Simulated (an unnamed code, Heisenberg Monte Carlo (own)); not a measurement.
**1 ML Co on Nb(110), 2 substrate layers: the spin model worked by hand**

The couplings of 1 ML Co on Nb(110), 2 substrate layers come from one DFT run. What ordering temperature do they give in mean field, and can the program's values be reproduced by hand?

Main program and level: unnamed code; LDA; plane-wave spin-polarised DFT, collinear, PAW, exchange couplings from one run's states; PAW set soft_1.

In doubt: warnings of the run leave room for a lower electronic state (unnamed code), so energies may not be the lowest and differences between runs may mislead; couplings from runs with rigid moments are approximate, which bears on exchange couplings and what follows from them.

**1. Set-up**

The cell holds 3 atoms: 2 Nb and 1 Co. Cell: a = 2.882 Å, b = 2.882 Å, c = 18.468 Å, α = 90.0°, β = 90.0°, γ = 109.5°. pseudomorphic film on a typed substrate lattice, hard-sphere layer spacings, unrelaxed, 14 A of vacuum. Vacuum lies along c.

**2. The couplings**

File input.yaml:

```yaml
crystal:
  lattice:
    - [1.66395, -2.353181, 0.0]
    - [1.66395, 2.353181, 0.0]
    - [0.0, 0.0, 18.468098]
  atoms:
    - { symbol: Nb, position: [0.0, 0.0, 0.379032] }
    - { symbol: Nb, position: [0.5, 0.5, 0.506451] }
    - { symbol: Co, position: [0.0, 0.0, 0.620968], spin: 1.6 }
magnetization:
  spin_polarized: true
kpoints:
  mp_grid: { grid: [14, 14, 1] }
  band_path:
    path:
      - [0.0, 0.0, 0.0]
      - [0.5, -0.5, 0.0]
      - [0.6250000364, -0.3749999636, 0.0]
      - [0.3749999636, 0.3749999636, 0.0]
      - [0.0, 0.0, 0.0]
      - [0.5, 0.0, 0.0]
    npoints: 11
hamiltonian:
  xc: lda
  pseudopotentials: { kind: paw, paw: { folder: soft_1 }, xc_functional: pbe }
scf:
  occupations: { method: fermi_dirac, width: 0.15 }
  lower_state_search: "off"
output:
  write_bands: true
  eigenstates:
    nscf_kmesh: { grid: [24, 24, 1] }
    top_band: c44
    exchange_couplings: { magnetic: [{ species: Co }] }
checkpoint:
  read: ground.run
```

Started as:

```
$ dft run input.yaml --threads 4 --pin off --max-ram 8192MiB --backend cpu --events-out ev --progress --plain --runs-dir out
```

Numbers of over 12 decimals in the logs are rounded to 6 here.

The log of the run:

```text
[...]
k-point 0 ↑: bands = [... 18 lower, 1.2976, 1.4441, 1.4569, 2.3703, 2.4977, 3.2152, 4.1754, 4.1784, ... 2 higher]
  k-point 1 ↑: bands = [... 18 lower, 1.3237, 1.3788, 1.5258, 2.3874, 2.5370, 3.1298, 3.9348, 4.3810, ... 2 higher]
  k-point 2 ↑: bands = [... 18 lower, 1.3018, 1.3634, 1.6255, 2.3280, 2.6329, 2.9630, 3.7229, 4.7035, ... 2 higher]
  k-point 56 ↓: bands = [... 18 lower, 2.9164, 2.9477, 3.1620, 3.4797, 4.7940, 5.1800, 5.5056, 5.6033, ... 2 higher]
[key lines of the parts left out:]
SCF converged after 3 iterations
Magnetization: 1.4490 μB (22.2245 up, 20.7755 down)
Free energy (F): -13944.764511 eV
Fermi energy:    2.818902 eV
```

Elapsed: 10 min, on 4 threads of Arm Neoverse V1, shared host; peak memory 2 GiB; 41 min of CPU time.

This run about the ferromagnetic state, at constrained moments, gave the couplings below. The convention is E = −Σ J_ij e_i·e_j over ordered pairs of unit vectors, so every pair counts twice and J > 0 favours parallel moments. The Co atoms that carry the moments see the same couplings, so one of them stands for all; s is +1 for neighbours whose moment is parallel in this state and −1 for opposed ones.

| distance (Å) | neighbours z | s | J (meV) |
| --- | --- | --- | --- |
| 2.88 | 4 | +1 | 8.62 |
| 3.33 | 2 | +1 | -0.0962 |
| 4.71 | 2 | +1 | 1.87 |
| 5.52 | 4 | +1 | 1.17 |
| 5.76 | 4 | +1 | 0.397 |

Shells beyond 5.76 Å are left out: from this cut on the running sum stays, over the next shells, within 2.5 % of the sum out to 8.2 Å, so closeness to the program's value is partly built in; the exercise shows the formula.

**3. Mean-field temperature**

Replace the neighbours of one spin by their thermal mean, ⟨e_j⟩ = s_j m ẑ. Since each pair enters the energy twice, the spin feels E = −h e_z with h = 2 J₀ m and J₀ = Σ z s J. A classical unit vector in this field has m = L(h/k_BT), and the Langevin function starts as L(x) ≈ x/3. A solution with m ≠ 0 first appears where 2 J₀/(3 k_BT) = 1.

| distance (Å) | z × s × J | term (meV) | running J₀ (meV) | 2 J₀/3k_B (K) |
| --- | --- | --- | --- | --- |
| 2.88 | 4 × (+1) × (8.62) | 34.5 | 34.5 | 267 |
| 3.33 | 2 × (+1) × (-0.0962) | -0.192 | 34.3 | 265 |
| 4.71 | 2 × (+1) × (1.87) | 3.74 | 38.0 | 294 |
| 5.52 | 4 × (+1) × (1.17) | 4.68 | 42.7 | 330 |
| 5.76 | 4 × (+1) × (0.397) | 1.59 | 44.3 | 343 |

With k_B = 0.08617 meV/K: T = 2 × 44.30 / (3 × 0.08617) = 343 K. The program, summing all shells, gives 341 K.

**4. A magnon energy**

A small precession e_i ∝ exp(iq·R_i) about the ferromagnet obeys ħω(q) = (2g/μ)[J(0) − J(q)], without damping, with g = 2, μ = 1.450 the moment in Bohr magnetons that a rotation carries, and J(q) = Σ J cos(q·R). At the point Y, q = (0.500, -0.500, 0.000) in fractions of the reciprocal vectors:

| distance (Å) | z | Σ cos(q·R) | (z − Σ cos) × J (meV) |
| --- | --- | --- | --- |
| 2.88 | 4 | -4.00 | 69.0 |
| 3.33 | 2 | 2.00 | 0 |
| 4.71 | 2 | 2.00 | 0 |
| 5.52 | 4 | -4.00 | 9.36 |
| 5.76 | 4 | 4.00 | 0 |

The sum is 78.3 meV, so ħω = 4 × 78.32 / 1.450 = 216 meV. The program's branch has 219 meV there.

**5. Energies of other orders**

The energy of a collinear order is −Σ z s J a spin, with the signs s of that order. Summed by program over every pair out to 8.2 Å, against the free energies of self-consistent runs at a smearing of 0.15 eV (meV a magnetic atom, above «ferro +»; q in fractions of the reciprocal vectors of the smallest cell):

| typed order | from the couplings | self-consistent | largest moment (μB) |
| --- | --- | --- | --- |
| antiferro q=(0,1/2,0) +− | 47.6 | 49.8 | 1.49 |
| antiferro q=(1/2,1/2,0) +− | 80.0 | 73.8 | 1.40 |

**6. Results**

```
J₀ from the table                       : 44.3 meV
mean-field temperature by hand          : 343 K
mean-field temperature of the program   : 341 K
magnon at Y, by hand and by the program : 216 and 219 meV
```

The table gives J₀ = 44.3 meV and a mean-field temperature of 343 K, 0.59 % from the program's value. Summed by distance, the neighbours at 2.88 Å support the order most, with 34.5 meV. The couplings miss the energies of the other orders by up to 8 %; leaving out the last 1 Å of pairs moves the sums by up to 1.71 meV.

Caveats: Isotropic couplings in fewer than three dimensions give no order above 0 K, so the mean-field number is a scale of the couplings and no transition. Couplings at another state differ pair by pair by 17 % of their summed size (both at rigid moments); this tests the other formula, not the couplings tabled. In sibling runs with other settings (the kind of rotation; 1 of 1 at rigid moments) this order has 344 K in mean field. This exercise is set only for crystals whose listed pairs give the program's mean-field value within 4 %, so that agreement is no test of the method. Temperatures are for classical spins of fixed length. The program's own search for lower states was off in the run that this rests on.

[Logs and program files are shortened in this print: banners, set-up blocks, solver, clock and traceback lines can be left out without a mark of their own.]

[Logs are printed without paths, hosts, clocks, repeated set-up lines and the standing remarks that a program may print on its own settings, such as how far it seeks lower states.]

[Hosts, paths, dates, database ids (printed as entryN), source tags and the programs' standing remarks are cut or masked in the printed files.]

[Where a cell is said to come from a database of computed structures, the database is the Materials Project.]
